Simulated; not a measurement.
# Simulated STM of Ag(110)-(2x1)-S, hollow site

Aim: Tersoff-Hamann images and vacuum spectra of Ag(110)-(2x1)-S, hollow site.

Method: plane-wave DFT, PBE-D3(BJ), built-in PAW, in the first sound run; inputs show where later runs differ.

Most raw output is cut from this account.

## 1. The starting structure

The cell holds 11 atoms: 10 Ag and 1 S. Its edges and angles: a = 4.090 Å, b = 5.784 Å, c = 23.284 Å, α = 90.0°, β = 90.0°, γ = 90.0°. Vacuum lies along c.

Coordinates:

```cif
data_structure
_symmetry_space_group_name_H-M 'P 1'
_symmetry_Int_Tables_number 1
_cell_length_a 4.0900
_cell_length_b 5.7841
_cell_length_c 23.2841
_cell_angle_alpha 90.000
_cell_angle_beta 90.000
_cell_angle_gamma 90.000
_cell_volume 550.84
loop_
_atom_site_label
_atom_site_type_symbol
_atom_site_fract_x
_atom_site_fract_y
_atom_site_fract_z
_atom_site_occupancy
Ag1 Ag 0.00000 0.00000 0.36506 1
Ag2 Ag 0.00000 0.50000 0.36506 1
Ag3 Ag 0.50000 0.25000 0.42716 1
Ag4 Ag 0.50000 0.75000 0.42716 1
Ag5 Ag 0.00000 0.00000 0.48926 1
Ag6 Ag 0.00000 0.50000 0.48926 1
Ag7 Ag 0.50000 0.25000 0.55137 1
Ag8 Ag 0.50000 0.75000 0.55137 1
Ag9 Ag 0.00000 0.00000 0.61347 1
Ag10 Ag 0.00000 0.50000 0.61347 1
S11 S 0.50000 0.25000 0.63494 1
```

## 2. Relaxing the slab

The structure is relaxed first, because levels and dipoles at a surface follow the positions of the outer atoms.

Contents of input.yaml:

```yaml
crystal:
  lattice:
    - [4.09, 0.0, 0.0]
    - [0.0, 5.7841334701, 0.0]
    - [0.0, 0.0, 23.2841334701]
  atoms:
    - { symbol: Ag, position: [0.0, 0.0, 0.3650554577] }
    - { symbol: Ag, position: [0.0, 0.5, 0.3650554577] }
    - { symbol: Ag, position: [0.5, 0.25, 0.4271592662] }
    - { symbol: Ag, position: [0.5, 0.75, 0.4271592662] }
    - { symbol: Ag, position: [0.0, 0.0, 0.4892630748] }
    - { symbol: Ag, position: [0.0, 0.5, 0.4892630748] }
    - { symbol: Ag, position: [0.5, 0.25, 0.5513668833] }
    - { symbol: Ag, position: [0.5, 0.75, 0.5513668833] }
    - { symbol: Ag, position: [0.0, 0.0, 0.6134706919] }
    - { symbol: Ag, position: [0.0, 0.5, 0.6134706919] }
    - { symbol: S, position: [0.5, 0.25, 0.6349445423] }
kpoints:
  mp_grid: { grid: [7, 5, 1] }
hamiltonian:
  xc: pbe
  dispersion: d3bj
scf:
  occupations: { method: fermi_dirac, width: 0.1 }
  convergence: { dr2_threshold: 1.0e-08 }
efield:
  axis: 3
  dipole_correction: true
  ramp_position: 0.97
  ramp_width: 0.06
relax:
  f_tol: 0.015
  max_steps: 90
  constraints: [{ sites: [0, 1, 2, 3] }]
output:
  write_potential: true
  write_density: true
  volumetric_format: npy
```

Started as:

```bash
$ dft run input.yaml --threads 4 --pin off --max-ram 6144MiB --backend cpu --events-out ev --progress --plain --runs-dir out
```

Wall time 1.9 min (4 threads of Arm Neoverse V1, shared host); peak memory 1.7 GiB.

Relaxation path:

```
step  energy less that of the first step (eV)  largest force component (eV/Å)
   1                                   0.0000                         10.0533
   2                                  -1.7122                          1.7572
   3                                  -1.8506                          0.7154
   4                                  -1.8839                          0.0585
   5                                  -1.8857                          0.0090
```

The run keeps the 4 symmetry operations that it works with, so distortions that break them were not tested.

The atoms that moved most (Å):

```
atom     dx      dy      dz  length
 S11  0.000   0.000   0.448   0.448
 Ag7  0.000   0.000  -0.099   0.099
 Ag8  0.000   0.000   0.079   0.079
Ag10  0.000   0.018   0.063   0.066
 Ag9  0.000  -0.018   0.063   0.066
 Ag6  0.000   0.025   0.017   0.030
 Ag5  0.000  -0.025   0.017   0.030
```

Final coordinates:

```cif
data_structure
_symmetry_space_group_name_H-M 'P 1'
_symmetry_Int_Tables_number 1
_cell_length_a 4.0900
_cell_length_b 5.7841
_cell_length_c 23.2841
_cell_angle_alpha 90.000
_cell_angle_beta 90.000
_cell_angle_gamma 90.000
_cell_volume 550.84
loop_
_atom_site_label
_atom_site_type_symbol
_atom_site_fract_x
_atom_site_fract_y
_atom_site_fract_z
_atom_site_occupancy
Ag1 Ag 0.00000 0.00000 0.36506 1
Ag2 Ag 0.00000 0.50000 0.36506 1
Ag3 Ag 0.50000 0.25000 0.42716 1
Ag4 Ag 0.50000 0.75000 0.42716 1
Ag5 Ag 0.00000 0.99566 0.49000 1
Ag6 Ag 0.00000 0.50434 0.49000 1
Ag7 Ag 0.50000 0.25000 0.54710 1
Ag8 Ag 0.50000 0.75000 0.55477 1
Ag9 Ag 0.00000 0.99686 0.61618 1
Ag10 Ag 0.00000 0.50314 0.61618 1
S11 S 0.50000 0.25000 0.65419 1
```

Numbers from this step:

```
energy at zero smearing        : -76810.0332 eV
work function, upper face      : 5.309 eV
work function, lower face      : 4.163 eV
dipole along the normal        : -0.1498 e·Å
step between the vacuum levels : 1.146 eV
```

The relaxation took 5 steps and lowered the energy by 1.9 eV; the largest force on the free atoms ends at 0.0090 eV/Å.

The work function of the upper face is 5.31 eV.

## 3. Images and spectra

This step: plane-wave DFT, PBE-D3(BJ), built-in PAW; Tersoff-Hamann images.

In the Tersoff-Hamann model the current follows the density of the states between the Fermi level and the bias, at the tip's place. That density is a faint tail, so the mesh is dense, empty bands are added and converged tightly, and narrow windows give the spectrum.

Contents of input.yaml:

```yaml
crystal:
  lattice:
    - [4.09, 0.0, 0.0]
    - [0.0, 5.7841334701, 0.0]
    - [0.0, 0.0, 23.2841334701]
  atoms:
    - { symbol: Ag, position: [0.0, 0.0, 0.3650554577] }
    - { symbol: Ag, position: [0.0, 0.5, 0.3650554577] }
    - { symbol: Ag, position: [0.5, 0.25, 0.4271592662] }
    - { symbol: Ag, position: [0.5, 0.75, 0.4271592662] }
    - { symbol: Ag, position: [0.0, -0.0043413199, 0.4899995744] }
    - { symbol: Ag, position: [0.0, 0.5043413199, 0.4899995744] }
    - { symbol: Ag, position: [0.5, 0.25, 0.5471019073] }
    - { symbol: Ag, position: [0.5, 0.75, 0.5547690555] }
    - { symbol: Ag, position: [0.0, -0.0031383144, 0.6161783811] }
    - { symbol: Ag, position: [0.0, 0.5031383144, 0.6161783811] }
    - { symbol: S, position: [0.5, 0.25, 0.6541886394] }
kpoints:
  mp_grid: { grid: [14, 10, 1] }
hamiltonian:
  xc: pbe
  dispersion: d3bj
scf:
  occupations: { method: fermi_dirac, width: 0.05 }
  convergence: { dr2_threshold: 1.0e-09 }
  n_extra_bands: 23
efield:
  axis: 3
  dipole_correction: true
  ramp_position: 0.97
  ramp_width: 0.06
output:
  band_densities:
    - { e_range: [-0.05, 0] }
    - { e_range: [-0.4, 0] }
    - { e_range: [-1.2, 0] }
    - { e_range: [0, 0.05] }
    - { e_range: [0, 0.4] }
    - { e_range: [0, 1.2] }
    - { e_range: [-2.0, -1.8] }
    - { e_range: [-1.8, -1.6] }
    - { e_range: [-1.6, -1.4] }
    - { e_range: [-1.4, -1.2] }
    - { e_range: [-1.2, -1.0] }
    - { e_range: [-1.0, -0.8] }
    - { e_range: [-0.8, -0.6] }
    - { e_range: [-0.6, -0.4] }
    - { e_range: [-0.4, -0.2] }
    - { e_range: [-0.2, 0.0] }
    - { e_range: [0.0, 0.2] }
    - { e_range: [0.2, 0.4] }
    - { e_range: [0.4, 0.6] }
    - { e_range: [0.6, 0.8] }
    - { e_range: [0.8, 1.0] }
    - { e_range: [1.0, 1.2] }
    - { e_range: [1.2, 1.4] }
    - { e_range: [1.4, 1.6] }
    - { e_range: [1.6, 1.8] }
    - { e_range: [1.8, 2.0] }
  band_residual_tolerance: 0.0001
  dos: { projected: true, e_range: [-5, 4] }
  write_potential: true
  write_density: true
  volumetric_format: npy
```

Run time: 2.4 min. Hardware: 4 threads; peak memory 3.6 GiB.

This step gave:

```
energy at zero smearing        : -76810.0899 eV
work function, upper face      : 5.324 eV
work function, lower face      : 4.168 eV
dipole along the normal        : -0.1511 e·Å
decay constant at -0.05 V      : 1.335 Å⁻¹
decay constant at -0.4 V       : 1.302 Å⁻¹
decay constant at -1.2 V       : 1.343 Å⁻¹
decay constant at +0.05 V      : 1.232 Å⁻¹
decay constant at +0.4 V       : 1.206 Å⁻¹
decay constant at +1.2 V       : 1.192 Å⁻¹
step between the vacuum levels : 1.156 eV
```

Tip height over the top atom over a1 and a2. Constant current at the density 4.600e-07 e/Å^3, sample bias +0.05 V.

Ten even steps from '_' (3.33 Å) to '@' (3.59 Å):
```
####**********++++++======----------======++++++**********##
##**********++++====----::::::::::::::----====++++**********
##********++++====--::::..............::::--====++++********
##********++++==----::....__________....::----==++++********
##********++++==--::::..______________..::::--==++++********
##********++++==----::....__________....::----==++++********
##********++++====--::::..............::::--====++++********
##**********++++====----::::::::::::::----====++++**********
####**********++++++======----------======++++++**********##
######**************++++++++++++++++++++++**************####
####################**********************##################
######################%%%%%%%%%%%%%%%%%%####################
##############%%%%%%%%%%@@@@@@@@@@@@@@%%%%%%%%%%############
############%%%%%%%%@@@@@@@@@@@@@@@@@@@@@@%%%%%%%%##########
############%%%%%%@@@@@@@@@@@@@@@@@@@@@@@@@@%%%%%%##########
############%%%%%%%%@@@@@@@@@@@@@@@@@@@@@@%%%%%%%%##########
##############%%%%%%%%%%@@@@@@@@@@@@@@%%%%%%%%%%############
######################%%%%%%%%%%%%%%%%%%####################
####################**********************##################
######**************++++++++++++++++++++++**************####
```
Columns: a1 from 0 to 0.967; rows upwards: a2 from 0 to 0.95.

Tip height over the top atom over a1 and a2. Constant current at the density 5.758e-06 e/Å^3, sample bias +0.4 V.

Ten even steps from '_' (3.10 Å) to '@' (3.77 Å):
```
--------================++++++++++++++================------
::::::--------------------------------------------------::::
::::::::::::::::::..........................::::::::::::::::
....................______________________..................
................______________________________..............
....................______________________..................
::::::::::::::::::..........................::::::::::::::::
::::::--------------------------------------------------::::
--------================++++++++++++++================------
========++++++++++++**********************++++++++++++======
++++++++++********##########################********++++++++
************######%%%%%%%%%%%%%%%%%%%%%%%%%%######**********
********######%%%%%%%%@@@@@@@@@@@@@@@@@@%%%%%%%%######******
****########%%%%%%@@@@@@@@@@@@@@@@@@@@@@@@@@%%%%%%########**
############%%%%%%@@@@@@@@@@@@@@@@@@@@@@@@@@%%%%%%##########
****########%%%%%%@@@@@@@@@@@@@@@@@@@@@@@@@@%%%%%%########**
********######%%%%%%%%@@@@@@@@@@@@@@@@@@%%%%%%%%######******
************######%%%%%%%%%%%%%%%%%%%%%%%%%%######**********
++++++++++********##########################********++++++++
========++++++++++++**********************++++++++++++======
```
Columns: a1 from 0 to 0.967; rows upwards: a2 from 0 to 0.95.

Tip height over the top atom over a1 and a2. Constant current at the density 1.420e-05 e/Å^3, sample bias +1.2 V.

Ten even steps from '_' (3.16 Å) to '@' (3.74 Å):
```
============================================================
------------------------------------------------------------
----------::::::::::::..................::::::::::::--------
------::::::::::......__________________......::::::::::----
----::::::::::......______________________......::::::::::--
------::::::::::......__________________......::::::::::----
----------::::::::::::..................::::::::::::--------
------------------------------------------------------------
============================================================
========++++++++++++++******************++++++++++++++======
++++++++++++********######################********++++++++++
++++++********######%%%%%%%%%%%%%%%%%%%%%%######********++++
**********######%%%%%%%%@@@@@@@@@@@@@@%%%%%%%%######********
********######%%%%%%@@@@@@@@@@@@@@@@@@@@@@%%%%%%######******
********######%%%%@@@@@@@@@@@@@@@@@@@@@@@@@@%%%%######******
********######%%%%%%@@@@@@@@@@@@@@@@@@@@@@%%%%%%######******
**********######%%%%%%%%@@@@@@@@@@@@@@%%%%%%%%######********
++++++********######%%%%%%%%%%%%%%%%%%%%%%######********++++
++++++++++++********######################********++++++++++
========++++++++++++++******************++++++++++++++======
```
Columns: a1 from 0 to 0.967; rows upwards: a2 from 0 to 0.95.

Tip height over the top atom over a1 and a2. Constant current at the density 1.442e-05 e/Å^3, sample bias -1.2 V.

Values in Å, 12 rows by 16 columns, each cell a mean:
```
3.20 3.22 3.25 3.29 3.33 3.36 3.39 3.41 3.41 3.40 3.38 3.35 3.31 3.27 3.23 3.21
3.08 3.09 3.10 3.13 3.15 3.17 3.19 3.20 3.21 3.20 3.18 3.16 3.14 3.12 3.09 3.08
3.01 3.01 3.02 3.03 3.04 3.05 3.06 3.06 3.06 3.06 3.05 3.04 3.03 3.02 3.01 3.01
3.04 3.05 3.06 3.07 3.09 3.11 3.13 3.13 3.14 3.13 3.12 3.10 3.08 3.07 3.05 3.04
3.15 3.17 3.19 3.23 3.26 3.29 3.32 3.33 3.33 3.32 3.31 3.28 3.24 3.21 3.18 3.16
3.28 3.30 3.34 3.39 3.44 3.48 3.51 3.52 3.53 3.52 3.49 3.46 3.42 3.37 3.32 3.29
3.41 3.44 3.48 3.54 3.59 3.64 3.67 3.69 3.69 3.68 3.65 3.62 3.57 3.51 3.46 3.42
3.48 3.51 3.56 3.62 3.68 3.72 3.76 3.77 3.78 3.77 3.74 3.70 3.65 3.59 3.54 3.49
3.52 3.55 3.60 3.66 3.72 3.76 3.80 3.81 3.82 3.81 3.78 3.74 3.69 3.63 3.57 3.53
3.50 3.53 3.58 3.64 3.70 3.74 3.78 3.80 3.80 3.79 3.76 3.72 3.67 3.61 3.56 3.51
3.44 3.47 3.52 3.57 3.63 3.67 3.71 3.73 3.73 3.72 3.69 3.65 3.60 3.55 3.49 3.45
3.34 3.37 3.41 3.46 3.51 3.56 3.59 3.60 3.61 3.60 3.57 3.54 3.49 3.44 3.39 3.35
```
Columns: a1 from 0 to 0.967; rows upwards: a2 from 0 to 0.95.

Density over a1 and a2. Constant height 3.5 Å over the top atom, sample bias -1.2 V.

Ten even steps from '_' (0.45 × 1e-5 e/Å³) to '@' (3.77 × 1e-5 e/Å³):
```
____................::::::::::::::::::::::................__
________________..............................______________
____________________________________________________________
____________________________________________________________
____________________________________________________________
____________________________________________________________
____________________________________________________________
________________..............................______________
____................::::::::::::::::::::::................__
..........::::::::--------------------------::::::::........
....::::::::------======++++++++++++++======------::::::::..
::::::::------====++++******######******++++====------::::::
::::------====++++**####%%%%%%%%%%%%%%####**++++====------::
--------====++++**####%%%%@@@@@@@@@@%%%%####**++++====------
--------====++****##%%%%@@@@@@@@@@@@@@%%%%##****++====------
--------====++++**####%%%%@@@@@@@@@@%%%%####**++++====------
::::------====++++**####%%%%%%%%%%%%%%####**++++====------::
::::::::------====++++******######******++++====------::::::
....::::::::------======++++++++++++++======------::::::::..
..........::::::::--------------------------::::::::........
```
Columns: a1 from 0 to 0.967; rows upwards: a2 from 0 to 0.95.

The local density of states 4 A over the top atom by energy, zero at the Fermi level; values in e/(Å³ eV):

```
energy (eV)  mean over the cell  over S (atom 11)  over Ag (atom 9)
      -1.90              2.1e-7            2.9e-7            1.6e-7
      -1.70              1.7e-6            3.7e-6            1.2e-6
      -1.50              3.4e-6            6.5e-6            2.7e-6
      -1.30              3.4e-6            8.8e-6            2.1e-6
      -1.10              4.7e-6            1.3e-5            2.5e-6
      -0.90              3.4e-6            8.3e-6            2.4e-6
      -0.70              4.0e-6            7.4e-6            3.4e-6
      -0.50              3.0e-6            6.0e-6            2.3e-6
      -0.30              1.9e-6            3.8e-6            1.5e-6
      -0.10              1.8e-6            3.9e-6            1.2e-6
      -0.03              1.1e-6            2.2e-6            7.4e-7
       0.03              2.7e-6            3.2e-6            2.8e-6
       0.10              4.2e-6            7.0e-6            3.8e-6
       0.30              4.4e-6            8.8e-6            3.7e-6
       0.50              4.9e-6            8.4e-6            4.3e-6
       0.70              1.7e-6            2.9e-6            1.5e-6
       0.90              2.8e-6            3.9e-6            2.8e-6
       1.10              3.6e-6            5.3e-6            3.4e-6
       1.30              2.6e-6            2.4e-6            3.0e-6
       1.50              9.5e-6            1.4e-5            9.0e-6
       1.70              1.3e-5            2.5e-5            1.1e-5
       1.90              1.8e-5            2.3e-5            1.9e-5
```

(Continued in part 2 of 3.)

[Logs are printed without paths, hosts, clocks, repeated set-up lines and the standing remarks that a program may print on its own settings, such as how far it seeks lower states.]

[Hosts, paths, dates, database ids (printed as entryN), source tags and the programs' standing remarks are cut or masked in the printed files.]
